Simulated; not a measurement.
**Al in Ru(0001), 2x2: scattering by a point defect**

Aim: the resistance that Al in Ru(0001), 2x2 adds to the host.

Main program and level: unnamed code; plane-wave DFT, PBE, PAW files; ballistic transport by layer matching (Landauer), zero bias; PAW set soft_1, in the first sound run; inputs show where later runs differ.

Most raw output is cut from this account.

## 1. Set-up

The cell holds 64 atoms: 63 Ru and 1 Al. Its edges and angles: a = 5.412 Å, b = 5.412 Å, c = 34.255 Å, α = 90.0°, β = 90.0°, γ = 120.0°. It derives from Ru. Regions: lead, 40 atoms (40 Ru); scattering region, 24 atoms (23 Ru and 1 Al). The structure is stacked along c, and the current runs across the ab planes.

## 2. Transmission at ideal sites

The defect sits in one plane of the supercell, all atoms on ideal sites; the layers about the cell's end are the lead. The mesh across the current, 12×12, is finer than the density's, because channels open and close sharply across the zone. Energies from -0.1 to 0.1 eV in steps of 0.05 eV are too few for the program's thermal sum, so it prints no conductance; for a metal the transmission near the Fermi level serves, at a fraction of the cost.

Input file input.yaml:

```yaml
crystal:
  lattice:
    - [5.4116, 0.0, 0.0]
    - [-2.7058, 4.6865830751, 0.0]
    - [0.0, 0.0, 34.2552]
  atoms:
    - { symbol: Ru, position: [0.1666666667, 0.3333333333, 0.03125] }
    - { symbol: Ru, position: [0.1666666667, 0.8333333333, 0.03125] }
    - { symbol: Ru, position: [0.6666666667, 0.3333333333, 0.03125] }
    - { symbol: Ru, position: [0.6666666667, 0.8333333333, 0.03125] }
    - { symbol: Ru, position: [0.3333333333, 0.1666666667, 0.09375] }
    - { symbol: Ru, position: [0.3333333333, 0.6666666667, 0.09375] }
    - { symbol: Ru, position: [0.8333333333, 0.1666666667, 0.09375] }
    - { symbol: Ru, position: [0.8333333333, 0.6666666667, 0.09375] }
[... 52 atom lines left out ...]
    - { symbol: Ru, position: [0.3333333333, 0.1666666667, 0.96875] }
    - { symbol: Ru, position: [0.3333333333, 0.6666666667, 0.96875] }
    - { symbol: Ru, position: [0.8333333333, 0.1666666667, 0.96875] }
    - { symbol: Ru, position: [0.8333333333, 0.6666666667, 0.96875] }
kpoints:
  mp_grid: { grid: [5, 5, 1] }
hamiltonian:
  xc: pbe
  pseudopotentials: { kind: paw, paw: { folder: soft_1 } }
scf:
  occupations: { method: fermi_dirac, width: 0.1 }
output:
  transmission: { leads: [[0, 8]], kmesh: [12, 12], e_range: [-0.1, 0.1], de: 0.05 }
  write_potential: true
  write_density: true
  volumetric_format: npy
  elf: true
```

Started as:

```sh
$ dft run input.yaml --threads 4 --pin off --max-ram 15360MiB --backend cpu --events-out ev --progress --plain --runs-dir out
```

The job ended after 5.5 min (4 threads of Intel Xeon Platinum 8259CL at 2.50GHz (Skylake/Cascade Lake), shared host; peak memory 8.1 GiB).

This run has no spin polarisation although its electron count is odd.

This step gave:

| Item | Value |
| --- | --- |
| free energy | -370898.5506 eV |
| energy at zero smearing | -370897.5119 eV |
| Fermi energy | 23.13 eV |
| cell area | 25.36 Å² |
| transmission per spin nearest the Fermi level | 3.339 |
| open channels per spin nearest the Fermi level | 5.931 |
| step of the lead's potential | 3.2 meV |

Per spin. The transmission, zone mean by energy, zero at the Fermi level:

| energy (eV) | transmission, zone mean |
| --- | --- |
| -0.1000 | 3.35 |
| -0.0500 | 3.39 |
| 0.0000 | 3.34 |
| 0.0500 | 3.34 |
| 0.1000 | 3.23 |

Per spin. Table of open channels, zone mean, lead by energy, zero at the Fermi level:

| energy (eV) | open channels, zone mean, lead |
| --- | --- |
| -0.1000 | 5.64 |
| -0.0500 | 6.01 |
| 0.0000 | 5.93 |
| 0.0500 | 5.64 |
| 0.1000 | 5.22 |

Transmission over k1 and k2. At 0.0000 eV from the Fermi level.

Ten even steps from '0' (1.04) to '9' (9.16):
```
331111332002
112212211000
012333321000
111357531112
312379973213
332359995323
331237997321
121113575311
000012333321
100011221221
320023311113
331013331013
```
Columns: k1 (b1) from -0.5 to 0.417; rows upwards: k2 (b2) from -0.5 to 0.417.

Open channels over k1 and k2. At 0.0000 eV from the Fermi level.

Ten even steps from '0' (3.0) to '9' (12.0):
```
342112434224
122222221212
012444421022
112448442114
322489984223
342449994424
332248998422
141124484421
022012444421
121212222222
342243421124
331013331013
```
Columns: k1 (b1) from -0.5 to 0.417; rows upwards: k2 (b2) from -0.5 to 0.417.

Electrostatic potential energy in the ca plane at fractional y = 0.333, with atoms of Ru and Al within 0.2 Å of it. With pseudopotentials it is smooth inside the atoms' cores, unlike the true potential.

Values in eV, 8 rows by 16 columns, each cell a mean:
```
 20  22   3  10  21  21  11   2  22  20  17  -3  21  19  21  -3
-14   7  15  18  -4  -5  18  15   8 -14  19  13  16 -19  15  13
-57 -19  23  22 -39 -41  22  23 -17 -58  16  23   3 -65   3  23
-18   4  17  19  -7  -8  19  17   5 -18  19  15  15 -23  15  15
 20  22   3  10  21  21  11   2  22  20  17  -3  21  19  21  -3
-14   7  15  18  -4  -5  18  15  16  12  19  13  16 -19  15  13
-58 -19  23  22 -39 -41  22  23  14  18  19  23   3 -65   3  23
-18   4  17  19  -7  -8  19  17  16  12  20  16  15 -23  15  15
```
Columns run along c (16.0 Å, from fractional 0.27 to 0.73 of the cell; values clipped at the 3rd and 97th percentile), rows up along a (5.4 Å). Atoms in or near the plane, at fractional coordinates: Ru at (0.28, 0.17), Ru at (0.28, 0.67), Ru at (0.41, 0.17), Ru at (0.41, 0.67), Al at (0.53, 0.17), Ru at (0.53, 0.67), Ru at (0.66, 0.17), Ru at (0.66, 0.67).

ELF in the ca plane at fractional y = 0.333, with atoms of Ru and Al within 0.2 Å of it. It is the smooth field of the valence electrons, not physical close to the nuclei.

Ten even steps from '0' (0.03) to '9' (0.60), each cell a mean:
```
44444346643444444357634667664367534444443466
44444346643444444356534444444356534444443466
57754444444457744444444478644444444577544444
89985443344599974443444699964443444899954433
99895454453698984454444798974444544898954544
89984443344599974443444699964433444799844433
46654434434456644444444467644444344466544344
44444346643444444357534444444367534444443466
44444346643434444356534677764366534444343466
57754444444457744444446754575444444577544444
89995443344599974443468500168643444899954433
99895354453598984454578405058754544898954544
89984443344599974443457610167543444799844433
46654434434456644444445765675444444466544344
```
Columns run along c (16.0 Å, from fractional 0.27 to 0.73 of the cell), rows up along a (5.4 Å). Atoms in or near the plane, at fractional coordinates: Ru at (0.28, 0.17), Ru at (0.28, 0.67), Ru at (0.41, 0.17), Ru at (0.41, 0.67), Al at (0.53, 0.17), Ru at (0.53, 0.67), Ru at (0.66, 0.17), Ru at (0.66, 0.67).

Valence density in the ca plane at fractional y = 0.333, with atoms of Ru and Al within 0.2 Å of it. It is the smooth field of the valence electrons, not physical close to the nuclei.

Ten even steps from '0' (0 e/Å³) to '9' (11 e/Å³), each cell a mean:
```
00000001100000000001100000000011000000000011
00000001100000000001100000000011000000000011
01210000000012100000000012100000000012100000
26630000000037620000000157410000000267300000
48951000000159830000000279620000000389510000
25630000000036520000000146410000000256300000
01100000000001100000000011100000000011000000
00000001100000000001100000000011000000000011
00000001100000000001100000000011000000000011
01210000000012100000000000000000000012100000
26630000000037620000000000000000000267300000
48951000000159830000000000000000000389510000
25630000000036520000000000000000000256300000
01100000000001100000000000000000000011000000
```
Columns run along c (16.0 Å, from fractional 0.27 to 0.73 of the cell), rows up along a (5.4 Å). Atoms in or near the plane, at fractional coordinates: Ru at (0.28, 0.17), Ru at (0.28, 0.67), Ru at (0.41, 0.17), Ru at (0.41, 0.67), Al at (0.53, 0.17), Ru at (0.53, 0.67), Ru at (0.66, 0.17), Ru at (0.66, 0.67).

Over the solved energies the transmission per spin lies between 3.23 and 3.39, out of 5.69 channels of the lead on average (up to 6.01).

## 3. Resistance at ideal sites

This step: plane-wave DFT, PBE, PAW files; ballistic transport by layer matching (Landauer), zero bias; area resistance of the defect plane and resistivity an atomic per cent; PAW set soft_1.

This step gave:

- area resistance: 0.4169 fΩ m²
- T over the leads' mean channel count: 0.5726
- resistivity per at.% scaled from this dense plane, with the factor 3/4 for isotropic scattering: 5.842 µΩ cm

Averaged over the energies near the Fermi level, 57.3 % of the channels pass, which makes 0.417 fΩ m².

By hand, with T and the leads' channels N averaged over the energies near the Fermi level: RA = A (h/2e²)(1/T − 1/N) = 25.36×10⁻²⁰ m² × 12 906 Ω × (1/3.356 − 1/5.861) = 0.417 fΩ m². Per atomic per cent: RA × A / V_atom × 0.01 × 3/4 = 5.84 µΩ cm, with the host's V_atom = 13.57 Å³.

## 4. Relaxing the neighbours

The neighbours of the defect are let go while the lead's layers stay on their sites, since a lead must repeat to 0.01 Å.

This step: plane-wave DFT, PBE, PAW files; relaxation with the lead's layers held; PAW set soft_1.

input.yaml, as its differences from that of step 2:

```diff
@@ -77,7 +77,6 @@
   occupations: { method: fermi_dirac, width: 0.1 }
-output:
-  transmission: { leads: [[0, 8]], kmesh: [12, 12], e_range: [-0.1, 0.1], de: 0.05 }
-  write_potential: true
-  write_density: true
-  volumetric_format: npy
-  elf: true
+relax:
+  f_tol: 0.03
+  max_steps: 40
+  constraints:
+    - { sites: [0, 1, 2, 3, 4, 5, 6, 7, 8, 9, 10, 11, 12, 13, 14, 15, 16, 17, 18, 19, 44, 45, 46, 47, 48, 49, 50, 51, 52, 53, 54, 55, 56, 57, 58, 59, 60, 61, 62, 63] }
```

The job ended after 5.3 min (4 threads; peak memory 8.3 GiB; 21 min of CPU time).

The steps of the relaxation:

| step | energy less that of the first step (eV) | largest force component (eV/Å) |
| --- | --- | --- |
| 1 | 0.0000 | 0.5517 |
| 2 | -0.0653 | 0.1587 |
| 3 | -0.0705 | 0.0161 |
| 4 | -0.0705 | 0.0161 |

The atoms that moved most (Å):

| atom | dx | dy | dz | length |
| --- | --- | --- | --- | --- |
| Ru30 | 0.000 | 0.002 | -0.032 | 0.032 |
| Ru29 | 0.001 | -0.001 | -0.032 | 0.032 |
| Ru31 | -0.001 | -0.001 | -0.032 | 0.032 |
| Ru38 | 0.000 | 0.002 | 0.030 | 0.030 |
| Ru37 | 0.002 | -0.001 | 0.030 | 0.030 |
| Ru39 | -0.002 | -0.001 | 0.030 | 0.030 |
| Ru40 | 0.000 | 0.000 | -0.019 | 0.019 |
| Ru36 | 0.016 | -0.009 | -0.001 | 0.019 |

This step gave:

```yaml
free_energy: -370898.6213 eV
energy_at_zero_smearing: -370897.5939 eV
```

The largest force component on a free atom ends at 0.016 eV/Å, under the tolerance of 0.03, after 4 steps.

## 5. Transmission after relaxation, relaxed yes

The transmission is solved again on the relaxed atoms.

This step: plane-wave DFT, PBE, PAW files; ballistic transport by layer matching (Landauer), zero bias; PAW set soft_1.

Input file input.yaml:

```yaml
crystal:
  lattice:
    - [5.4116, 0.0, 0.0]
    - [-2.7058, 4.6865830751, 0.0]
    - [0.0, 0.0, 34.2552]
  atoms:
    - { symbol: Ru, position: [0.1666666667, 0.3333333333, 0.03125] }
    - { symbol: Ru, position: [0.1666666667, 0.8333333333, 0.03125] }
    - { symbol: Ru, position: [0.6666666667, 0.3333333333, 0.03125] }
    - { symbol: Ru, position: [0.6666666667, 0.8333333333, 0.03125] }
    - { symbol: Ru, position: [0.3333333333, 0.1666666667, 0.09375] }
    - { symbol: Ru, position: [0.3333333333, 0.6666666667, 0.09375] }
    - { symbol: Ru, position: [0.8333333333, 0.1666666667, 0.09375] }
    - { symbol: Ru, position: [0.8333333333, 0.6666666667, 0.09375] }
[... 52 atom lines left out ...]
    - { symbol: Ru, position: [0.3333333333, 0.1666666667, 0.96875] }
    - { symbol: Ru, position: [0.3333333333, 0.6666666667, 0.96875] }
    - { symbol: Ru, position: [0.8333333333, 0.1666666667, 0.96875] }
    - { symbol: Ru, position: [0.8333333333, 0.6666666667, 0.96875] }
kpoints:
  mp_grid: { grid: [5, 5, 1] }
hamiltonian:
  xc: pbe
  pseudopotentials: { kind: paw, paw: { folder: soft_1 } }
scf:
  occupations: { method: fermi_dirac, width: 0.1 }
output:
  transmission:
    leads: [[0, 8]]
    kmesh: [10, 10]
    e_range: [-0.05, 0.05]
    de: 0.05
  write_potential: true
  write_density: true
  volumetric_format: npy
```

The job ended after 4.2 min (4 threads; peak memory 8.1 GiB; 15 min of CPU time).

Numbers from this step:

* free energy: -370898.6211 eV
* energy at zero smearing: -370897.5937 eV
* transmission per spin nearest the Fermi level: 3.064
* open channels per spin nearest the Fermi level: 5.28
* step of the lead's potential: 3.7 meV

Per spin. Table of transmission, zone mean by energy, zero at the Fermi level:

| energy (eV) | transmission, zone mean |
| --- | --- |
| -0.0500 | 3.00 |
| 0.0000 | 3.06 |
| 0.0500 | 3.33 |

Transmission over k1 and k2. At 0.0000 eV from the Fermi level.

Values, 10 rows by 10 columns:
```
2.23 3.16 2.73 2.31 2.73 3.16 2.23 1.27 0.39 1.27
1.58 2.73 2.96 2.26 2.26 2.96 2.73 1.58 0.39 0.39
1.58 2.31 2.26 4.63 6.39 4.63 2.26 2.31 1.58 1.27
2.23 2.73 2.26 6.39 8.90 8.90 6.39 2.26 2.73 2.23
3.89 3.16 2.96 4.63 8.90 9.02 8.90 4.63 2.96 3.16
2.23 2.23 2.73 2.26 6.39 8.90 8.90 6.39 2.26 2.73
1.58 1.27 1.58 2.31 2.26 4.63 6.39 4.63 2.26 2.31
1.58 0.39 0.39 1.58 2.73 2.96 2.26 2.26 2.96 2.73
2.23 1.27 0.39 1.27 2.23 3.16 2.73 2.31 2.73 3.16
3.89 2.23 1.58 1.58 2.23 3.89 2.23 1.58 1.58 2.23
```
Columns: k1 (b1) from -0.5 to 0.4; rows upwards: k2 (b2) from -0.5 to 0.4.

Over the solved energies the transmission per spin lies between 3.00 and 3.33, out of 5.48 channels of the lead on average (up to 6).

## 6. Resistance after relaxation

This step: plane-wave DFT, PBE, PAW files; ballistic transport by layer matching (Landauer), zero bias; area resistance of the defect plane and resistivity an atomic per cent; PAW set soft_1.

Numbers from this step:

```yaml
area_resistance: 0.4482 fΩ m²
t_over_the_leads_mean_channel_count: 0.5713
resistivity_per_at_scaled_from_this_dense_plane_with_the_factor_3_over_4_for_isotropic_scattering: 6.280 µΩ cm
```

Averaged over the energies near the Fermi level, 57.1 % of the channels pass, which makes 0.448 fΩ m², against 0.417 on ideal sites.

## 7. Summary of results

- share of channels that pass, rigid: 0.573
- area resistance, rigid: 0.417 fΩ m²
- resistivity per at.% from the area resistance, times 3/4, rigid: 5.84 µΩ cm
- share of channels that pass, relaxed: 0.571
- area resistance, relaxed: 0.448 fΩ m²
- resistivity per at.% from the area resistance, times 3/4, relaxed: 6.28 µΩ cm

In words: The plane of defects adds 0.45 fΩ m². Scaled to one atomic per cent that is 8.4 µΩ cm as it stands and 6.3 with the factor 3/4 for isotropic scattering on a spherical Fermi surface; with the reflection in place of the resistance taken as linear in the density it would be 3.6. These are rough estimates of the dilute value, not bounds. One Al in each 2x2 cell reflects 43 % of the lead's channels. The relaxed cell differs by 7.5 % in resistance; between the two runs the lead's own channel count goes from 5.86 to 5.48, so sampling may have a part in it. The defects form a dense periodic sheet that scatters coherently, unlike a dilute random alloy. T and N are means over the solved energies nearest the Fermi level.

[Logs are printed without paths, hosts, clocks, repeated set-up lines and the standing remarks that a program may print on its own settings, such as how far it seeks lower states.]

[Hosts, paths, dates, database ids (printed as entryN), source tags and the programs' standing remarks are cut or masked in the printed files.]
